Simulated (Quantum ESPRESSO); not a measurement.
# Band extrema and thermoelectric coefficients of Si, part 3 of 5

How do electrons and holes move in Si? Find the band edges, their curvature and the transport coefficients against doping.

Quantum ESPRESSO 7.5; DFT PBEsol, scalar-relativistic, plane waves, GBRV ultrasoft pseudopotentials.

So far, gap on the ground-state mesh (eV): step 2 (a first look on a coarse mesh) 0.594; step 3 (relaxing the structure) 0.476. The relaxed cell has a = 5.432 Å (conventional setting).

## (4) Ground state

The self-consistent density of the unstrained cell, on which its band runs build.

scf.in

```
 &control
    calculation='scf',
    prefix='x',
    outdir='./tmp',
    pseudo_dir='./pseudo',
    tprnfor=.true.,
    tstress=.true.,
 /
 &system
    ibrav=0,
    nat=2,
    ntyp=1,
    ecutwfc=40.0,
    ecutrho=240.0,
    occupations='fixed',
    nbnd=6,
 /
 &electrons
    conv_thr=1.0d-12,
    mixing_beta=0.7,
    electron_maxstep=100,
 /
ATOMIC_SPECIES
 Si     28.0850  Si.upf
CELL_PARAMETERS angstrom
     0.000000000    2.716060276    2.716060276
     2.716060276    0.000000000    2.716060276
     2.716060276    2.716060276    0.000000000
ATOMIC_POSITIONS crystal
 Si     0.000000000   0.000000000   0.000000000
 Si     0.250000000   0.250000000   0.250000000
K_POINTS automatic
 10 10 10 0 0 0
```

Command:

```sh
$ OMP_NUM_THREADS=1 mpirun -n 4 pw.x -nk 4 -in scf.in > scf.out
```

What it wrote:

```text
[banner, memory and clock lines left out]
Program PWSCF v.7.5

     Message from routine setup:
     using ibrav=0 with symmetry is DISCOURAGED, use correct ibrav instead

     G-vector sticks info

     bravais-lattice index     =            0
     lattice parameter (alat)  =       7.2586  a.u.
     unit-cell volume          =     270.4237 (a.u.)^3
     number of atoms/cell      =            2
     number of atomic types    =            1
     number of electrons       =         8.00
     number of Kohn-Sham states=            6
     kinetic-energy cutoff     =      40.0000  Ry
     charge density cutoff     =     240.0000  Ry
     scf convergence threshold =      1.0E-12
     mixing beta               =       0.7000
     number of iterations used =            8  plain     mixing
     Exchange-correlation= SLA  PW   PSX  PSC
                           (   1   4  10   8   0   0   0)

     celldm(1)=   7.258607  celldm(2)=   0.000000  celldm(3)=   0.000000
     celldm(4)=   0.000000  celldm(5)=   0.000000  celldm(6)=   0.000000

     crystal axes: (cart. coord. in units of alat)
               a(1) = (   0.000000   0.707107   0.707107 )
               a(2) = (   0.707107   0.000000   0.707107 )
               a(3) = (   0.707107   0.707107   0.000000 )

     reciprocal axes: (cart. coord. in units 2 pi/alat)
               b(1) = ( -0.707107  0.707107  0.707107 )
               b(2) = (  0.707107 -0.707107  0.707107 )
               b(3) = (  0.707107  0.707107 -0.707107 )

     PseudoPot. # 1 for Si read from file:
     ./pseudo/Si.upf
     Pseudo is Ultrasoft + core correction, Zval =  4.0
     Using radial grid of  899 points,  6 beta functions with:
                l(1) =   0
                l(2) =   0
                l(3) =   1
                l(4) =   1
                l(5) =   2
                l(6) =   2
     Q(r) pseudized with  8 coefficients,  rinner =    0.900   0.900   0.900
                                                       0.900   0.900

     atomic species   valence    mass     pseudopotential
     Si                4.00    28.08500     Si( 1.00)

     48 Sym. Ops., with inversion, found (24 have fractional translation)

   Cartesian axes

     site n.     atom                  positions (alat units)
         1        Si     tau(   1) = (   0.0000000   0.0000000   0.0000000  )
         2        Si     tau(   2) = (   0.3535534   0.3535534   0.3535534  )

     number of k points=    47
                       cart. coord. in units 2pi/alat
        k(    1) = (   0.0000000   0.0000000   0.0000000), wk =   0.0020000
        k(    2) = (   0.0707107   0.0707107  -0.0707107), wk =   0.0160000
        k(    3) = (   0.1414214   0.1414214  -0.1414214), wk =   0.0160000
        k(    4) = (   0.2121320   0.2121320  -0.2121320), wk =   0.0160000
        k(    5) = (   0.2828427   0.2828427  -0.2828427), wk =   0.0160000
        k(    6) = (  -0.3535534  -0.3535534   0.3535534), wk =   0.0080000
        k(    7) = (   0.1414214  -0.0000000   0.0000000), wk =   0.0120000
        k(    8) = (   0.2121320   0.0707107  -0.0707107), wk =   0.0480000
        k(    9) = (   0.2828427   0.1414214  -0.1414214), wk =   0.0480000
        k(   10) = (   0.3535534   0.2121320  -0.2121320), wk =   0.0480000
        k(   11) = (  -0.2828427  -0.4242641   0.4242641), wk =   0.0480000
        k(   12) = (  -0.2121320  -0.3535534   0.3535534), wk =   0.0480000
        k(   13) = (  -0.1414214  -0.2828427   0.2828427), wk =   0.0480000
        k(   14) = (  -0.0707107  -0.2121320   0.2121320), wk =   0.0480000
        k(   15) = (   0.0000000  -0.1414214   0.1414214), wk =   0.0240000
        k(   16) = (   0.2828427  -0.0000000   0.0000000), wk =   0.0120000
[...]
k(   40) = (   0.0000000  -0.2828427   0.4242641), wk =   0.0480000
        k(   41) = (  -0.1414214  -0.5656854   0.7071068), wk =   0.0480000
        k(   42) = (  -0.0707107  -0.4949747   0.6363961), wk =   0.0960000
        k(   43) = (   0.0000000  -0.4242641   0.5656854), wk =   0.0480000
        k(   44) = (  -0.7071068   0.1414214   0.0000000), wk =   0.0240000
        k(   45) = (  -0.1414214  -0.4242641   0.7071068), wk =   0.0480000
        k(   46) = (  -0.0707107  -0.3535534   0.6363961), wk =   0.0480000
        k(   47) = (  -0.7071068   0.2828427   0.0000000), wk =   0.0240000

     Dense  grid:    16889 G-vectors     FFT dimensions: (  36,  36,  36)

     Smooth grid:     9305 G-vectors     FFT dimensions: (  32,  32,  32)

     Initial potential from superposition of free atoms

     starting charge       7.9987, renormalised to       8.0000
     Starting wfcs are    8 randomized atomic wfcs

     per-process dynamical memory:    15.5 Mb

     Self-consistent Calculation

     iteration #  1     ecut=    40.00 Ry     beta= 0.70
     Davidson diagonalization with overlap
     ethr =  1.00E-02,  avg # of iterations =  3.1

     Threshold (ethr) on eigenvalues was too large:
     Diagonalizing with lowered threshold

     Davidson diagonalization with overlap
     ethr =  6.37E-04,  avg # of iterations =  1.6

     total energy              =     -19.11703682 Ry
     estimated scf accuracy    <       0.05430389 Ry

     iteration #  2     ecut=    40.00 Ry     beta= 0.70
     Davidson diagonalization with overlap
     ethr =  6.79E-04,  avg # of iterations =  1.1

     total energy              =     -19.11964000 Ry
     estimated scf accuracy    <       0.00186088 Ry

     iteration #  3     ecut=    40.00 Ry     beta= 0.70
     Davidson diagonalization with overlap
     ethr =  2.33E-05,  avg # of iterations =  4.1

     total energy              =     -19.11990858 Ry
     estimated scf accuracy    <       0.00003504 Ry

     iteration #  4     ecut=    40.00 Ry     beta= 0.70
     Davidson diagonalization with overlap
     ethr =  4.38E-07,  avg # of iterations =  4.9

     total energy              =     -19.11994699 Ry
     estimated scf accuracy    <       0.00000034 Ry

     iteration #  5     ecut=    40.00 Ry     beta= 0.70
     Davidson diagonalization with overlap
     ethr =  4.24E-09,  avg # of iterations =  3.8

     total energy              =     -19.11994742 Ry
     estimated scf accuracy    <       0.00000003 Ry

     iteration #  6     ecut=    40.00 Ry     beta= 0.70
     Davidson diagonalization with overlap
     ethr =  3.22E-10,  avg # of iterations =  2.0

     total energy              =     -19.11994742 Ry
     estimated scf accuracy    <          1.5E-10 Ry

     iteration #  7     ecut=    40.00 Ry     beta= 0.70
     Davidson diagonalization with overlap
     ethr =  1.88E-12,  avg # of iterations =  4.5

     total energy              =     -19.11994742 Ry
     estimated scf accuracy    <          1.3E-11 Ry

     iteration #  8     ecut=    40.00 Ry     beta= 0.70
     Davidson diagonalization with overlap
     ethr =  1.63E-13,  avg # of iterations =  2.6

     End of self-consistent calculation

          k = 0.0000 0.0000 0.0000 (  1139 PWs)   bands (ev):

    -5.8430   6.1395   6.1395   6.1395   8.6600   8.6600

          k = 0.0707 0.0707-0.0707 (  1179 PWs)   bands (ev):

    -5.7117   4.9824   5.9385   5.9385   8.6588   8.9547

          k = 0.1414 0.1414-0.1414 (  1167 PWs)   bands (ev):

    -5.3241   3.1105   5.5551   5.5551   8.2921   9.4626

          k = 0.2121 0.2121-0.2121 (  1161 PWs)   bands (ev):

    -4.7063   1.3176   5.2195   5.2195   7.9252   9.6249

          k = 0.2828 0.2828-0.2828 (  1161 PWs)   bands (ev):

    -3.9544  -0.1657   5.0072   5.0072   7.6841   9.4997

          k =-0.3536-0.3536 0.3536 (  1170 PWs)   bands (ev):

    -3.4972  -0.8701   4.9358   4.9358   7.6016   9.4214

          k = 0.1414-0.0000 0.0000 (  1171 PWs)   bands (ev):

    -5.6677   5.1959   5.5546   5.5546   8.2645   9.4579

          k = 0.2121 0.0707-0.0707 (  1164 PWs)   bands (ev):

    -5.3644   3.6742   5.1166   5.2884   8.3197   9.5053

          k = 0.2828 0.1414-0.1414 (  1159 PWs)   bands (ev):

    -4.8189   1.9057   4.7970   4.8505   8.4490   9.4808

          k = 0.3536 0.2121-0.2121 (  1150 PWs)   bands (ev):

    -4.0911   0.3251   4.4362   4.6506   8.3044   9.4257

          k =-0.2828-0.4243 0.4243 (  1158 PWs)   bands (ev):

    -3.4437  -0.7203   4.1438   4.6855   8.2195   9.3861

          k =-0.2121-0.3536 0.3536 (  1157 PWs)   bands (ev):

    -3.6132  -0.4690   4.0135   4.8877   8.2843   9.5161

          k =-0.1414-0.2828 0.2828 (  1154 PWs)   bands (ev):

    -4.3482   0.8215   4.0719   5.2251   8.4929   9.7046

          k =-0.0707-0.2121 0.2121 (  1156 PWs)   bands (ev):

    -5.0271   2.4787   4.3466   5.6342   8.8079   9.4677

          k = 0.0000-0.1414 0.1414 (  1165 PWs)   bands (ev):

    -5.4946   4.0972   4.9597   5.9634   9.0190   9.0765

          k = 0.2828-0.0000 0.0000 (  1170 PWs)   bands (ev):

    -5.1458   3.5107   4.6367   4.6367   7.5197   9.9397

          k = 0.3536 0.0707-0.0707 (  1154 PWs)   bands (ev):

[...]
k = 0.4243 0.1414-0.1414 (  1156 PWs)   bands (ev):

[...]
k =-0.2121-0.4950 0.4950 (  1158 PWs)   bands (ev):

[...]
k =-0.1414-0.4243 0.4243 (  1163 PWs)   bands (ev):

[...]
k =-0.0707-0.3536 0.3536 (  1150 PWs)   bands (ev):

[...]
k = 0.0000-0.2828 0.2828 (  1159 PWs)   bands (ev):

[...]
k = 0.4243 0.0000-0.0000 (  1166 PWs)   bands (ev):

[...]
k = 0.4950 0.0707-0.0707 (  1149 PWs)   bands (ev):

[...]
k =-0.1414-0.5657 0.5657 (  1146 PWs)   bands (ev):

[...]
k =-0.0707-0.4950 0.4950 (  1150 PWs)   bands (ev):

[...]
k =-0.0000-0.4243 0.4243 (  1145 PWs)   bands (ev):

[...]
k = 0.5657-0.0000 0.0000 (  1154 PWs)   bands (ev):

[...]
k =-0.0707-0.6364 0.6364 (  1148 PWs)   bands (ev):

[...]
k = 0.0000-0.5657 0.5657 (  1152 PWs)   bands (ev):

[...]
k =-0.7071 0.0000 0.0000 (  1162 PWs)   bands (ev):

[...]
k = 0.2828 0.1414 0.0000 (  1154 PWs)   bands (ev):

[...]
k = 0.3536 0.2121-0.0707 (  1152 PWs)   bands (ev):

[...]
k =-0.2828-0.4243 0.5657 (  1156 PWs)   bands (ev):

[...]
k =-0.2121-0.3536 0.4950 (  1156 PWs)   bands (ev):

[...]
k = 0.4243 0.1414-0.0000 (  1152 PWs)   bands (ev):

[...]
k =-0.2121-0.4950 0.6364 (  1158 PWs)   bands (ev):

[...]
k =-0.1414-0.4243 0.5657 (  1158 PWs)   bands (ev):

[...]
k =-0.0707-0.3536 0.4950 (  1156 PWs)   bands (ev):

[...]
k = 0.0000-0.2828 0.4243 (  1149 PWs)   bands (ev):

[...]
k =-0.1414-0.5657 0.7071 (  1162 PWs)   bands (ev):

[...]
k =-0.0707-0.4950 0.6364 (  1153 PWs)   bands (ev):

[...]
k = 0.0000-0.4243 0.5657 (  1153 PWs)   bands (ev):

    -2.2636  -0.8814   1.7478   3.3970   8.2146  11.1671

          k =-0.7071 0.1414 0.0000 (  1156 PWs)   bands (ev):

    -1.6330  -1.6330   2.8437   2.8437   7.6068   7.6068

          k =-0.1414-0.4243 0.7071 (  1151 PWs)   bands (ev):

    -2.6795  -0.4282   2.1111   3.1101   9.4598   9.8167

          k =-0.0707-0.3536 0.6364 (  1162 PWs)   bands (ev):

    -2.1644  -0.9393   1.9509   2.8552   9.7225  10.0599

          k =-0.7071 0.2828 0.0000 (  1160 PWs)   bands (ev):

    -1.5362  -1.5362   2.3170   2.3170   9.4880   9.4880

     highest occupied, lowest unoccupied level (ev):     6.1395    6.6156

!    total energy              =     -19.11994742 Ry
     estimated scf accuracy    <          6.7E-13 Ry

     The total energy is the sum of the following terms:
     one-electron contribution =       5.10353829 Ry
     hartree contribution      =       1.09525767 Ry
     xc contribution           =      -8.52635749 Ry
     ewald contribution        =     -16.79238589 Ry

     convergence has been achieved in   8 iterations

     Forces acting on atoms (cartesian axes, Ry/au):

     atom    1 type  1   force =     0.00000000    0.00000000    0.00000000
     atom    2 type  1   force =    -0.00000000   -0.00000000   -0.00000000

     Total force =     0.000000     Total SCF correction =     0.000000

     Computing stress (Cartesian axis) and pressure

          total   stress  (Ry/bohr**3)                   (kbar)     P=        0.00
   0.00000001   0.00000000   0.00000000            0.00        0.00        0.00
   0.00000000   0.00000001   0.00000000            0.00        0.00        0.00
   0.00000000   0.00000000   0.00000001            0.00        0.00        0.00

     XML data file, charge density, pseudopotentials, collected wavefunctions
```

Wall time 2.6 s (4 MPI ranks of Arm Neoverse V1, shared host); peak memory 0.08 GiB; 10 s of CPU time.

At this level the gap is 0.48 eV on the k-mesh of the self-consistent run, which can miss the band edges.

## (5) Bands over the whole zone

Transport needs the bands over the whole zone. They are solved at fixed density on 18×18×18 points, with empty bands.

nscf.in

```
 &control
  verbosity = 'high'
    calculation='nscf',
    prefix='x',
    outdir='./tmp',
    pseudo_dir='./pseudo',
 /
 &system
  nbnd = 12
    ibrav=0,
    nat=2,
    ntyp=1,
    ecutwfc=40.0,
    ecutrho=240.0,
    occupations='fixed',
 /
 &electrons
  diago_full_acc = .true.
  diago_thr_init = 1.0d-9
    conv_thr=1.0d-12,
    mixing_beta=0.7,
    electron_maxstep=100,
 /
ATOMIC_SPECIES
 Si     28.0850  Si.upf
CELL_PARAMETERS angstrom
     0.000000000    2.716060276    2.716060276
     2.716060276    0.000000000    2.716060276
     2.716060276    2.716060276    0.000000000
ATOMIC_POSITIONS crystal
 Si     0.000000000   0.000000000   0.000000000
 Si     0.250000000   0.250000000   0.250000000
K_POINTS automatic
 18 18 18 0 0 0
```

Command:

```sh
$ OMP_NUM_THREADS=1 mpirun -n 4 pw.x -nk 4 -in nscf.in > nscf.out
```

What it wrote:

```text
[banner, memory and clock lines left out]
Program PWSCF v.7.5

     Atomic positions and unit cell read from directory:
     ./tmp/x.save/

     Message from routine setup:
     using ibrav=0 with symmetry is DISCOURAGED, use correct ibrav instead

     G-vector sticks info

     bravais-lattice index     =            0
     lattice parameter (alat)  =       7.2586  a.u.
     unit-cell volume          =     270.4237 (a.u.)^3
     number of atoms/cell      =            2
     number of atomic types    =            1
     number of electrons       =         8.00
     number of Kohn-Sham states=           12
     kinetic-energy cutoff     =      40.0000  Ry
     charge density cutoff     =     240.0000  Ry
     Exchange-correlation= SLA  PW   PSX  PSC
                           (   1   4  10   8   0   0   0)

     celldm(1)=   7.258607  celldm(2)=   0.000000  celldm(3)=   0.000000
     celldm(4)=   0.000000  celldm(5)=   0.000000  celldm(6)=   0.000000

     crystal axes: (cart. coord. in units of alat)
               a(1) = (   0.000000   0.707107   0.707107 )
               a(2) = (   0.707107   0.000000   0.707107 )
               a(3) = (   0.707107   0.707107   0.000000 )

     reciprocal axes: (cart. coord. in units 2 pi/alat)
               b(1) = ( -0.707107  0.707107  0.707107 )
               b(2) = (  0.707107 -0.707107  0.707107 )
               b(3) = (  0.707107  0.707107 -0.707107 )

     PseudoPot. # 1 for Si read from file:
     ./pseudo/Si.upf
     Pseudo is Ultrasoft + core correction, Zval =  4.0
     Using radial grid of  899 points,  6 beta functions with:
                l(1) =   0
                l(2) =   0
                l(3) =   1
                l(4) =   1
                l(5) =   2
                l(6) =   2
     Q(r) pseudized with  8 coefficients,  rinner =    0.900   0.900   0.900
                                                       0.900   0.900

     atomic species   valence    mass     pseudopotential
     Si                4.00    28.08500     Si( 1.00)

     48 Sym. Ops., with inversion, found (24 have fractional translation)

   Cartesian axes

     site n.     atom                  positions (alat units)
         1        Si     tau(   1) = (   0.0000000   0.0000000   0.0000000  )
         2        Si     tau(   2) = (   0.3535534   0.3535534   0.3535534  )

   Crystallographic axes

     site n.     atom                  positions (cryst. coord.)
         1        Si     tau(   1) = (  0.0000000  0.0000000  0.0000000  )
         2        Si     tau(   2) = (  0.2500000  0.2500000  0.2500000  )

     number of k points=   195
                       cart. coord. in units 2pi/alat
        k(    1) = (   0.0000000   0.0000000   0.0000000), wk =   0.0003429
        k(    2) = (   0.0392837   0.0392837  -0.0392837), wk =   0.0027435
        k(    3) = (   0.0785674   0.0785674  -0.0785674), wk =   0.0027435
        k(    4) = (   0.1178511   0.1178511  -0.1178511), wk =   0.0027435
        k(    5) = (   0.1571348   0.1571348  -0.1571348), wk =   0.0027435
        k(    6) = (   0.1964186   0.1964186  -0.1964186), wk =   0.0027435
        [...]

                       cryst. coord.
        k(    1) = (   0.0000000   0.0000000   0.0000000), wk =   0.0003429
        k(    2) = (  -0.0000000  -0.0000000   0.0555556), wk =   0.0027435
        k(    3) = (  -0.0000000  -0.0000000   0.1111111), wk =   0.0027435
        k(    4) = (   0.0000000   0.0000000   0.1666667), wk =   0.0027435
        k(    5) = (  -0.0000000  -0.0000000   0.2222222), wk =   0.0027435
        k(    6) = (  -0.0000000  -0.0000000   0.2777778), wk =   0.0027435
        [...]

     Dense  grid:    16889 G-vectors     FFT dimensions: (  36,  36,  36)

     Smooth grid:     9305 G-vectors     FFT dimensions: (  32,  32,  32)

     Dynamical RAM for                 wfc:       0.21 MB

     Dynamical RAM for     wfc (w. buffer):       0.21 MB

     Dynamical RAM for           str. fact:       0.26 MB

     Dynamical RAM for           local pot:       0.00 MB

     Dynamical RAM for          nlocal pot:       0.63 MB

     Dynamical RAM for                qrad:       1.24 MB

     Dynamical RAM for          rho,v,vnew:       1.84 MB

     Dynamical RAM for           G-vectors:       1.04 MB

     Dynamical RAM for          h,s,v(r/c):       0.03 MB

     Dynamical RAM for          <psi|beta>:       0.01 MB

     Dynamical RAM for                 psi:       0.42 MB

     Dynamical RAM for                hpsi:       0.42 MB

     Dynamical RAM for                spsi:       0.42 MB

     Dynamical RAM for      wfcinit/wfcrot:       0.43 MB

     Dynamical RAM for           addusdens:      12.30 MB

     The potential is recalculated from file :
     ./tmp/x.save/charge-density

     Starting wfcs are    8 randomized atomic wfcs +    4 random wfcs

     Band Structure Calculation
     Davidson diagonalization with overlap

     Computing kpt #:     1  of    49 on this pool

     Computing kpt #:     2  of    49 on this pool

     Computing kpt #:     3  of    49 on this pool

     Computing kpt #:     4  of    49 on this pool

     Computing kpt #:     5  of    49 on this pool

     Computing kpt #:     6  of    49 on this pool

     Computing kpt #:     7  of    49 on this pool

     Computing kpt #:     8  of    49 on this pool

     Computing kpt #:     9  of    49 on this pool

     Computing kpt #:    10  of    49 on this pool

     Computing kpt #:    11  of    49 on this pool

     Computing kpt #:    12  of    49 on this pool

     Computing kpt #:    13  of    49 on this pool

     Computing kpt #:    14  of    49 on this pool

     Computing kpt #:    15  of    49 on this pool

     Computing kpt #:    16  of    49 on this pool

[...]
Computing kpt #:    42  of    49 on this pool

     Computing kpt #:    43  of    49 on this pool

     Computing kpt #:    44  of    49 on this pool

     Computing kpt #:    45  of    49 on this pool

     Computing kpt #:    46  of    49 on this pool

     Computing kpt #:    47  of    49 on this pool

     Computing kpt #:    48  of    49 on this pool

     Computing kpt #:    49  of    49 on this pool

     ethr =  1.00E-09,  avg # of iterations = 35.2

     End of band structure calculation

          k = 0.0000 0.0000 0.0000 (  1139 PWs)   bands (ev):

    -5.8430   6.1395   6.1395   6.1395   8.6600   8.6600   8.6600   9.4387
    13.8404  13.8404  13.8493  17.2412

          k = 0.0393 0.0393-0.0393 (  1179 PWs)   bands (ev):

    -5.8024   5.7020   6.0708   6.0708   8.7191   8.7602   8.7602   9.7417
    13.6994  13.6994  14.0312  17.0734

          k = 0.0786 0.0786-0.0786 (  1185 PWs)   bands (ev):

    -5.6811   4.7823   5.8989   5.8989   8.6275   9.0126   9.0126  10.5530
    13.4072  13.4072  14.5126  16.7297

          k = 0.1179 0.1179-0.1179 (  1173 PWs)   bands (ev):

    -5.4808   3.7407   5.6847   5.6847   8.4263   9.3107   9.3107  11.5269
    13.1769  13.1769  15.0090  16.6150

     [... levels at further points cut ...]
          k =-0.7071 0.3143-0.0000 (  1156 PWs)   bands (ev):

    -1.5242  -1.5242   2.2625   2.2625   9.9469   9.9469  11.4832  11.4832
    16.6653  16.6653  19.1014  19.1014

     highest occupied, lowest unoccupied level (ev):     6.1395    6.6155

     XML data file, pseudopotentials, collected wavefunctions
```

The job ended after 8.4 s (4 MPI ranks; peak memory 0.08 GiB; 33 s of CPU time).

This step gave:

```
gap on the band mesh : 0.4761 eV
```

[end of part 3 of 5]

[Launcher and loader lines and one remark on files are left out of these logs.]

[Logs are printed without paths, hosts, clocks, repeated set-up lines and the standing remarks that a program may print on its own settings, such as how far it seeks lower states.]

[Hosts, paths, dates, database ids (printed as entryN), source tags and the programs' standing remarks are cut or masked in the printed files.]
